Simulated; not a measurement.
# Simulated STM of Nb(100)-c(2x2)-Cu surface alloy

Aim: Tersoff-Hamann images and vacuum spectra of Nb(100)-c(2x2)-Cu surface alloy.

Method: plane-wave DFT, PBE, built-in PAW, in the first sound run; inputs show where later runs differ.

**1. Set-up**

The cell holds 10 atoms: 9 Nb and 1 Cu. Its edges and angles: a = 4.667 Å, b = 4.667 Å, c = 23.900 Å, α = 90.0°, β = 90.0°, γ = 90.0°. Vacuum lies along c.

**2. Relaxing the slab**

The structure is relaxed first, because levels and dipoles at a surface follow the positions of the outer atoms.

input.yaml

```yaml
crystal:
  lattice:
    - [4.6669047558, 0.0, 0.0]
    - [0.0, 4.6669047558, 0.0]
    - [0.0, 0.0, 23.9]
  atoms:
    - { symbol: Nb, position: [0.0, 0.0, 0.3556485356] }
    - { symbol: Nb, position: [0.5, 0.5, 0.3556485356] }
    - { symbol: Nb, position: [0.0, 0.5, 0.4246861925] }
    - { symbol: Nb, position: [0.5, 0.0, 0.4246861925] }
    - { symbol: Nb, position: [0.0, 0.0, 0.4937238494] }
    - { symbol: Nb, position: [0.5, 0.5, 0.4937238494] }
    - { symbol: Nb, position: [0.0, 0.5, 0.5627615063] }
    - { symbol: Nb, position: [0.5, 0.0, 0.5627615063] }
    - { symbol: Nb, position: [0.0, 0.0, 0.6317991632] }
    - { symbol: Cu, position: [0.5, 0.5, 0.6443514644] }
kpoints:
  mp_grid: { grid: [6, 6, 1] }
hamiltonian:
  xc: pbe
scf:
  occupations: { method: fermi_dirac, width: 0.1 }
  convergence: { dr2_threshold: 1.0e-08 }
efield:
  axis: 3
  dipole_correction: true
  ramp_position: 0.97
  ramp_width: 0.06
relax:
  f_tol: 0.015
  max_steps: 90
  constraints: [{ sites: [0, 1, 2, 3] }]
output:
  write_potential: true
  write_density: true
  volumetric_format: npy
```

The run is started by

```
dft run input.yaml --threads 4 --pin off --max-ram 6144MiB --backend cpu --events-out ev --progress --plain --runs-dir out
```

Numbers of over 12 decimals in the logs are rounded to 6 here.

What it wrote:

```text
Engine: dft, aarch64-unknown-linux-gnu
Pseudopotentials: kind: paw
Pseudopotential: Nb, paw, valence charge 13, recommended cutoff 420 eV (normal), Nb.paw
Pseudopotential: Cu, paw, valence charge 19, recommended cutoff 420 eV (normal), Cu.paw
Functional definition: PBE
  parameter kappa = 0.804
  parameter beta = 0.066725
  exchange = pbe_x(kappa = kappa, mu = beta*pi^2/3)
  correlation = pbe_c(beta = beta)
Crystal: 10 atoms, lattice volume = 520.542 Å³
Basis set: ecut = 420 eV, 10111 PW (Γ), exchange–correlation on 64×64×320 points (8 copies of the dense FFT grid, shifted against one another)
Bands: 82, of which v1, the nominal top of the filled ones, is band 68 counted from 1 (67 counted from 0)
Symmetry: 8 space group operations
Space group: P4mm (ITA 99), of the structure as read, at distance tolerance 8.0e-5 Å
k-points: 10 of 36
Non-local potential: Nb, projectors of the file, l = 0: 3, l = 1: 2, l = 2: 2, l = 3: 1
Non-local potential: Cu, projectors of the file, l = 0: 3, l = 1: 2, l = 2: 3, l = 3: 1
PAW form: soft (Blöchl's): semilocal exchange-correlation on the pseudo side does not see the compensation charge
PAW one-centre angular grid: Nb, 590 points (default); XC on 64 Gauss nodes
PAW one-centre angular grid: Cu, 590 points (default); XC on 64 Gauss nodes
Initial density: superposition of atomic densities (neutral atoms: chi_scale 0, normalization atom), corrected by the library's trained network
Initial wavefunctions: pseudopotential atomic-orbital guess
Functional: x = pbe(κ = 0.804, μ = 0.219515), c = pbe(β = 0.066725)
SCF iter   1: F=—  HF=-47589.016254 eV  |F-HF|=—  |Δ(HF+E_count)|=         —  Δρ=1.12e-2  dr2=1.76e1  ethr=1.77e-3  p=0.016 e·Å  D=5.69e-3 V/Å  ΔV_dip=-0.14 eV  dr2_dipole=7.26e0  V_vac-E_F(+/−)=4.01/4.15 eV  ⟨swp⟩=9.7  Hψ=3869  notcnv=0
efield: sawtooth ramp at fractional position 0.9700 (set: `efield.ramp_position`, or a place that a band, a saddle search or an elastic batch's reference lends), width 0.0600; the density the first Hamiltonian is built on has a dipole p = 0.016 e·Å; the dipole correction subtracts the counter field D = 5.69e-3 V/Å, which shifts the + side's vacuum level by -0.14 eV against the − side's; the planar-averaged density in the ramp window peaks in size at 2.8e-5 e/Å³
preconditioner: auto → LDOS  [metal: Δε(μ)=0.012 eV  Ē_g=3.124 eV  σ=0.100 eV  W_gap=0.03  n_scr=104 (ndim 8)  ℏωp=12.2 eV  f_vac=0.562  D(μ)=14.07/eV (n_scr^D=104)  β→1.0]
SCF iter   2: F=—  HF=-47588.781637 eV  |F-HF|=—  |Δ(HF+E_count)|=   2.35e-1  Δρ=5.15e-3  dr2=1.35e0  ethr=1.77e-3  p=-0.038 e·Å  D=-1.31e-2 V/Å  ΔV_dip=0.31 eV  dr2_dipole=3.53e-1  V_vac-E_F(+/−)=3.86/3.55 eV  ⟨swp⟩=3.0  Hψ=1078  notcnv=0
SCF iter   3: F=—  HF=-47588.745408 eV  |F-HF|=—  |Δ(HF+E_count)|=   3.62e-2  Δρ=1.25e-3  dr2=1.47e-1  ethr=9.95e-4  p=-0.012 e·Å  D=-4.11e-3 V/Å  ΔV_dip=0.10 eV  dr2_dipole=6.08e-2  V_vac-E_F(+/−)=3.83/3.73 eV  ⟨swp⟩=2.4  Hψ=996  notcnv=0
SCF iter   4: F=—  HF=-47588.745526 eV  |F-HF|=—  |Δ(HF+E_count)|=   1.18e-4  Δρ=7.32e-4  dr2=3.96e-3  ethr=1.08e-4  p=-0.013 e·Å  D=-4.56e-3 V/Å  ΔV_dip=0.11 eV  dr2_dipole=4.36e-4  V_vac-E_F(+/−)=3.82/3.71 eV  ⟨swp⟩=1.1  Hψ=859  notcnv=0
SCF iter   5: F=—  HF=-47588.745479 eV  |F-HF|=—  |Δ(HF+E_count)|=   4.66e-5  Δρ=6.43e-4  dr2=1.89e-3  ethr=2.91e-6  p=-0.011 e·Å  D=-3.80e-3 V/Å  ΔV_dip=0.09 eV  dr2_dipole=2.45e-4  V_vac-E_F(+/−)=3.80/3.71 eV  ⟨swp⟩=2.6  Hψ=1646  notcnv=0
SCF iter   6: F=—  HF=-47588.745332 eV  |F-HF|=—  |Δ(HF+E_count)|=   1.47e-4  Δρ=1.70e-4  dr2=2.64e-4  ethr=1.39e-6  p=-0.010 e·Å  D=-3.59e-3 V/Å  ΔV_dip=0.09 eV  dr2_dipole=6.49e-5  V_vac-E_F(+/−)=3.80/3.72 eV  ⟨swp⟩=2.0  Hψ=996  notcnv=0
SCF iter   7: F=—  HF=-47588.745337 eV  |F-HF|=—  |Δ(HF+E_count)|=   4.50e-6  Δρ=9.30e-5  dr2=4.12e-5  ethr=1.94e-7  p=-0.009 e·Å  D=-3.28e-3 V/Å  ΔV_dip=0.08 eV  dr2_dipole=4.48e-6  V_vac-E_F(+/−)=3.80/3.73 eV  ⟨swp⟩=2.0  Hψ=966  notcnv=0
SCF iter   8: F=—  HF=-47588.745589 eV  |F-HF|=—  |Δ(HF+E_count)|=   2.53e-4  Δρ=2.54e-5  dr2=2.88e-6  ethr=3.03e-8  p=-0.009 e·Å  D=-3.07e-3 V/Å  ΔV_dip=0.07 eV  dr2_dipole=1.96e-7  V_vac-E_F(+/−)=3.80/3.73 eV  ⟨swp⟩=2.1  Hψ=1100  notcnv=0
SCF iter   9: F=—  HF=-47588.745895 eV  |F-HF|=—  |Δ(HF+E_count)|=   3.05e-4  Δρ=2.63e-6  dr2=1.23e-7  ethr=2.11e-9  p=-0.009 e·Å  D=-2.99e-3 V/Å  ΔV_dip=0.07 eV  dr2_dipole=3.87e-8  V_vac-E_F(+/−)=3.80/3.73 eV  ⟨swp⟩=2.2  Hψ=1438  notcnv=0
SCF iter  10: F=—  HF=-47588.745895 eV  |F-HF|=—  |Δ(HF+E_count)|=   1.27e-7  Δρ=2.35e-6  dr2=4.13e-8  ethr=9.06e-11  p=-0.009 e·Å  D=-2.97e-3 V/Å  ΔV_dip=0.07 eV  dr2_dipole=7.19e-9  V_vac-E_F(+/−)=3.80/3.73 eV  ⟨swp⟩=2.6  Hψ=1307  notcnv=0
SCF iter  11: F=—  HF=-47588.745895 eV  |F-HF|=—  |Δ(HF+E_count)|=   1.79e-8  Δρ=1.54e-6  dr2=1.36e-8  ethr=3.04e-11  p=-0.009 e·Å  D=-2.96e-3 V/Å  ΔV_dip=0.07 eV  dr2_dipole=1.64e-9  V_vac-E_F(+/−)=3.80/3.73 eV  ⟨swp⟩=2.2  Hψ=1055  notcnv=0
SCF iter  12: F=-47588.745895 eV  HF=-47588.745895 eV  |F-HF|=8.22e-10  |Δ(HF+E_count)|=   1.84e-9  Δρ=6.29e-7  dr2=1.92e-9  ethr=7.35e-12  p=-0.009 e·Å  D=-2.96e-3 V/Å  ΔV_dip=0.07 eV  dr2_dipole=1.14e-10  V_vac-E_F(+/−)=3.80/3.73 eV  ⟨swp⟩=9.0  Hψ=4981  notcnv=0
SCF 1 converged in 12 iterations: F = -47588.745895 eV  dr2 = 1.92e-9
  greatest PAW one-centre occupation: 1.000 electrons in one spin orbital (limit 2), on the Cu atom at site 9 (counted from 0), in its partial waves of l = 0
relax step   1: F+E_penalty+E_count = -47588.74589477 eV  Δ(F+E_penalty+E_count) = +0.000e0 eV  max|allowed force component| = 1.486e0 eV/Å  Δτ_max = 0.0000 Å  (12 SCF iters, accepted)
Initial density: handed on by an earlier stage of this run
Initial wavefunctions: those handed on with the density
iter 1 solved again at ethr=1.75e-3 eV; its pass at ethr=3.10e-3 eV (dr2=2.38e0 eV) is discarded
SCF iter   1: F=—  HF=-47589.452419 eV  |F-HF|=—  |Δ(HF+E_count)|=         —  Δρ=1.67e-2  dr2=2.53e0  ethr=1.75e-3  p=-0.009 e·Å  D=-2.96e-3 V/Å  ΔV_dip=0.07 eV  dr2_dipole=1.41e-1  V_vac-E_F(+/−)=3.81/3.74 eV  ⟨swp⟩=1.1  Hψ=2909  notcnv=0
efield: sawtooth ramp at fractional position 0.9700 (set: `efield.ramp_position`, or a place that a band, a saddle search or an elastic batch's reference lends), width 0.0600; the density the first Hamiltonian is built on has a dipole p = -0.009 e·Å; the dipole correction subtracts the counter field D = -2.96e-3 V/Å, which shifts the + side's vacuum level by +0.07 eV against the − side's; the planar-averaged density in the ramp window peaks in size at 2.5e-6 e/Å³
[...]
SCF iter   9: F=—  HF=-47589.427807 eV  |F-HF|=—  |Δ(HF+E_count)|=   8.00e-7  Δρ=3.27e-6  dr2=1.24e-7  ethr=1.64e-9  p=-0.011 e·Å  D=-3.78e-3 V/Å  ΔV_dip=0.09 eV  dr2_dipole=2.25e-8  V_vac-E_F(+/−)=3.81/3.72 eV  ⟨swp⟩=2.0  Hψ=1098  notcnv=0
SCF iter  10: F=-47589.427807 eV  HF=-47589.427807 eV  |F-HF|=3.60e-8  |Δ(HF+E_count)|=   3.95e-8  Δρ=6.74e-7  dr2=5.50e-9  ethr=7.35e-12  p=-0.011 e·Å  D=-3.78e-3 V/Å  ΔV_dip=0.09 eV  dr2_dipole=4.08e-10  V_vac-E_F(+/−)=3.81/3.72 eV  ⟨swp⟩=8.2  Hψ=6357  notcnv=0
SCF 3 converged in 10 iterations: F = -47589.427807 eV  dr2 = 5.50e-9
relax step   3: F+E_penalty+E_count = -47589.42780665 eV  Δ(F+E_penalty+E_count) = -1.724e-1 eV  max|allowed force component| = 5.955e-1 eV/Å  Δτ_max = 0.1949 Å  (10 SCF iters, accepted)
[...]
relax step   4: F+E_penalty+E_count = -47589.50517072 eV  Δ(F+E_penalty+E_count) = -7.736e-2 eV  max|allowed force component| = 9.258e-2 eV/Å  Δτ_max = 0.1949 Å  (11 SCF iters, accepted)
[...]
relax step   5: F+E_penalty+E_count = -47589.51013044 eV  Δ(F+E_penalty+E_count) = -4.960e-3 eV  max|allowed force component| = 1.965e-2 eV/Å  Δτ_max = 0.0517 Å  (10 SCF iters, accepted)
SCF iter   1: F=—  HF=-47589.509959 eV  |F-HF|=—  |Δ(HF+E_count)|=         —  Δρ=3.95e-4  dr2=5.47e-3  ethr=3.26e-5  p=-0.008 e·Å  D=-2.89e-3 V/Å  ΔV_dip=0.07 eV  dr2_dipole=7.71e-4  V_vac-E_F(+/−)=3.78/3.71 eV  ⟨swp⟩=1.9  Hψ=1089  notcnv=0
efield: sawtooth ramp at fractional position 0.9700 (set: `efield.ramp_position`, or a place that a band, a saddle search or an elastic batch's reference lends), width 0.0600; the density the first Hamiltonian is built on has a dipole p = -0.008 e·Å; the dipole correction subtracts the counter field D = -2.89e-3 V/Å, which shifts the + side's vacuum level by +0.07 eV against the − side's; the planar-averaged density in the ramp window peaks in size at 2.5e-6 e/Å³
preconditioner: auto → LDOS  [metal: Δε(μ)=0.034 eV  Ē_g=3.281 eV  σ=0.100 eV  W_gap=0.09  n_scr=104 (ndim 8)  ℏωp=12.2 eV  f_vac=0.577  D(μ)=14.63/eV (n_scr^D=104)  β→1.0]
SCF iter   2: F=—  HF=-47589.509768 eV  |F-HF|=—  |Δ(HF+E_count)|=   1.91e-4  Δρ=1.17e-4  dr2=5.98e-4  ethr=4.02e-6  p=-0.008 e·Å  D=-2.85e-3 V/Å  ΔV_dip=0.07 eV  dr2_dipole=2.31e-4  V_vac-E_F(+/−)=3.78/3.71 eV  ⟨swp⟩=1.0  Hψ=950  notcnv=0
SCF iter   3: F=—  HF=-47589.509780 eV  |F-HF|=—  |Δ(HF+E_count)|=   1.12e-5  Δρ=6.23e-5  dr2=5.51e-5  ethr=4.40e-7  p=-0.008 e·Å  D=-2.89e-3 V/Å  ΔV_dip=0.07 eV  dr2_dipole=2.40e-6  V_vac-E_F(+/−)=3.78/3.71 eV  ⟨swp⟩=2.0  Hψ=948  notcnv=0
SCF iter   4: F=—  HF=-47589.509929 eV  |F-HF|=—  |Δ(HF+E_count)|=   1.49e-4  Δρ=3.49e-5  dr2=6.69e-6  ethr=4.05e-8  p=-0.008 e·Å  D=-2.87e-3 V/Å  ΔV_dip=0.07 eV  dr2_dipole=7.31e-7  V_vac-E_F(+/−)=3.78/3.71 eV  ⟨swp⟩=2.1  Hψ=1338  notcnv=0
SCF iter   5: F=—  HF=-47589.510242 eV  |F-HF|=—  |Δ(HF+E_count)|=   3.13e-4  Δρ=1.97e-5  dr2=1.32e-6  ethr=4.92e-9  p=-0.008 e·Å  D=-2.85e-3 V/Å  ΔV_dip=0.07 eV  dr2_dipole=3.05e-8  V_vac-E_F(+/−)=3.78/3.71 eV  ⟨swp⟩=2.3  Hψ=1481  notcnv=0
SCF iter   6: F=—  HF=-47589.510243 eV  |F-HF|=—  |Δ(HF+E_count)|=   2.45e-7  Δρ=2.08e-6  dr2=3.56e-8  ethr=9.69e-10  p=-0.008 e·Å  D=-2.85e-3 V/Å  ΔV_dip=0.07 eV  dr2_dipole=1.95e-10  V_vac-E_F(+/−)=3.78/3.71 eV  ⟨swp⟩=2.5  Hψ=1463  notcnv=0
SCF iter   7: F=-47589.510243 eV  HF=-47589.510243 eV  |F-HF|=2.65e-8  |Δ(HF+E_count)|=   1.32e-7  Δρ=9.68e-7  dr2=5.30e-9  ethr=7.35e-12  p=-0.008 e·Å  D=-2.85e-3 V/Å  ΔV_dip=0.07 eV  dr2_dipole=1.67e-10  V_vac-E_F(+/−)=3.78/3.71 eV  ⟨swp⟩=10.0  Hψ=5728  notcnv=0
SCF 6 converged in 7 iterations: F = -47589.510243 eV  dr2 = 5.30e-9
relax step   6: F+E_penalty+E_count = -47589.51024266 eV  Δ(F+E_penalty+E_count) = -1.122e-4 eV  max|allowed force component| = 6.775e-3 eV/Å  Δτ_max = 0.0047 Å  (7 SCF iters, accepted)
NSCF: frozen V_eff on 10 k-points
the band table was solved once a step of the walk had ended and its energy, with any forces and stress, was formed, with the checks that follow a solve (3722 applications of the Hamiltonian). They found nothing against the state; the energy, forces and stress were not computed again (output.eigenvalues in the input reference)
WARN: The output density's exchange-correlation potential varies sharply where the density is thin. Do not read a vacuum level from v_tot or v_xc, or from such a field of the output density. On a cell that repeats whose density bears no net charge and no dipole along the vacuum's axis use v_es (v_loc + v_h of the components); under efield.dipole_correction with no amplitude use v_es + v_field, which holds any externa [...]
SCF converged after 7 iterations
Free energy (F): -47589.510243 eV
Harris-Foulkes:  -47589.510243 eV  (|F-HF|=2.65e-8)
Internal energy: -47589.036496 eV  (E = F + TS)
E sigma→0 (E₀):  -47589.273369 eV
Entropy (-TS):   -0.473747 eV (-47.375 meV/atom)
Fermi energy:    3.596741 eV
Dipole field:    D = -0.002837 V/Å  (p = -0.008161 e·Å, saw-weighted, corrected)
Work function:   Φ+ = 3.7784 eV   Φ− = 3.7106 eV
Levels:          The Fermi level and band energies are counted from a zero that moves with the ramp; work functions are not
--- Per-component energies (eV) ---
  E_band       = -2901.920732
  E_kinetic    = 3838.144547
  E_local      = -145963.676731  (includes V_loc(G=0)·N_el)
  E_nonlocal   = 1472.331447
  E_hartree    = 70595.017838
  E_xc         = -1659.839837
  E_vxc        = -2019.046234  (∫ρ·V_xc dr)
  E_paw        = -29323.299806  (= ΣΔE_a)
  E_vpaw       = -1419.694328  (= ΣTr[D̂ρ^β])
  E_aug_tail   = 0.000338  (compensation charges beyond the density's cutoff)
  E_efield     = 0.000012  (sawtooth field / dipole correction)
  E_vefield    = -0.027212  (∫n·V_field dr)
  E_ewald      = 53452.285696
  E_smearing   = -0.473747  (= −TS)
  E_closure    = -0.000000  (closes the sum)
  Σ components = -47589.510243   (vs F -47589.510243, Δ=0.00e0)
--- Forces (eV/Å), atoms counted from 1 ---
  atom   1  Nb     0.00000000     0.00000000     1.07591792
  atom   2  Nb     0.00000000     0.00000000     0.91838762
  atom   3  Nb     0.00000000     0.00000000    -0.99849465
  atom   4  Nb    -0.00000000     0.00000000    -0.99849465
  atom   5  Nb     0.00000000     0.00000000    -0.00352746
  atom   6  Nb    -0.00000000     0.00000000     0.00677450
  atom   7  Nb     0.00000000     0.00000000    -0.00132823
  atom   8  Nb     0.00000000     0.00000000    -0.00132823
  atom   9  Nb     0.00000000     0.00000000     0.00047958
  atom  10  Cu     0.00000000     0.00000000     0.00163287
  max |Σ_I F_I| component: 1.93e-5 eV/Å
--- Band table (eV; the first three rows and the last of 10) ---
  k-point 0: bands = [... 64 lower, 3.6769, 3.7589, 3.7589, 3.8779, 3.8779, 4.1511, 4.1511, 4.1959, ... 10 higher]
  k-point 1: bands = [... 64 lower, 3.3352, 3.5215, 3.5726, 3.7396, 3.8278, 3.8720, 3.8917, 4.3581, ... 10 higher]
  k-point 2: bands = [... 64 lower, 2.8847, 3.0834, 3.2411, 3.2598, 3.3023, 3.5414, 3.7966, 3.9897, ... 10 higher]
  k-point 9: bands = [... 64 lower, 3.1519, 3.2503, 3.6635, 3.8152, 3.8152, 3.9297, 4.3597, 4.3597, ... 10 higher]
--- Relaxed structure (6 steps of the walk, 6 accepted, 0 SCFs on fresh bases) ---
  F+E_penalty+E_count = -47589.51024266 eV   max|allowed force component| = 6.775e-3 eV/Å
  atoms:
    - { symbol: Nb, position: [0.0, 0.0, 0.355649] }
    - { symbol: Nb, position: [0.5, 0.5, 0.355649] }
    - { symbol: Nb, position: [0.0, 0.5, 0.424686] }
    - { symbol: Nb, position: [0.5, 0.0, 0.424686] }
    - { symbol: Nb, position: [0, 0.0, 0.495089] }
    - { symbol: Nb, position: [0.5, 0.5, 0.490081] }
    - { symbol: Nb, position: [0, 0.5, 0.563927] }
    - { symbol: Nb, position: [0.5, 0.0, 0.563927] }
    - { symbol: Nb, position: [0, 0.0, 0.623275] }
    - { symbol: Cu, position: [0.5, 0.5, 0.617775] }
```

The job ended after 1.9 min (4 threads of Arm Neoverse N1, shared host; peak memory 1.2 GiB).

The steps of the relaxation:

```tsv
step	energy less that of the first step (eV)	largest force component (eV/Å)
1	0.0000	1.4864
2	-0.5095	1.1062
3	-0.6819	0.5955
4	-0.7593	0.0926
5	-0.7642	0.0197
6	-0.7643	0.0068
```

The run keeps the 8 symmetry operations that it works with, so distortions that break them were not tested.

The atoms that moved most (Å):

```tsv
atom	dx	dy	dz	length
Cu10	0.000	0.000	-0.635	0.635
Nb9	0.000	0.000	-0.204	0.204
Nb6	0.000	0.000	-0.087	0.087
Nb5	0.000	0.000	0.033	0.033
Nb8	0.000	0.000	0.028	0.028
Nb7	0.000	0.000	0.028	0.028
```

Final coordinates:

```cif
data_structure
_symmetry_space_group_name_H-M 'P 1'
_symmetry_Int_Tables_number 1
_cell_length_a 4.6669
_cell_length_b 4.6669
_cell_length_c 23.9000
_cell_angle_alpha 90.000
_cell_angle_beta 90.000
_cell_angle_gamma 90.000
_cell_volume 520.54
loop_
_atom_site_label
_atom_site_type_symbol
_atom_site_fract_x
_atom_site_fract_y
_atom_site_fract_z
_atom_site_occupancy
Nb1 Nb 0.00000 0.00000 0.35565 1
Nb2 Nb 0.50000 0.50000 0.35565 1
Nb3 Nb 0.00000 0.50000 0.42469 1
Nb4 Nb 0.50000 0.00000 0.42469 1
Nb5 Nb 0.00000 0.00000 0.49509 1
Nb6 Nb 0.50000 0.50000 0.49008 1
Nb7 Nb 0.00000 0.50000 0.56393 1
Nb8 Nb 0.50000 0.00000 0.56393 1
Nb9 Nb 0.00000 0.00000 0.62328 1
Cu10 Cu 0.50000 0.50000 0.61777 1
```

Numbers from this step:

```
energy at zero smearing        : -47589.2734 eV
work function, upper face      : 3.778 eV
work function, lower face      : 3.711 eV
dipole along the normal        : -0.008161 e·Å
step between the vacuum levels : 0.06781 eV
```

The relaxation took 6 steps and lowered the energy by 0.76 eV; the largest force on the free atoms ends at 0.0068 eV/Å.

The work function of the upper face is 3.78 eV.

(Part 1 of 3 ends here.)

[Logs are printed without paths, hosts, clocks, repeated set-up lines and the standing remarks that a program may print on its own settings, such as how far it seeks lower states.]

[Hosts, paths, dates, database ids (printed as entryN), source tags and the programs' standing remarks are cut or masked in the printed files.]
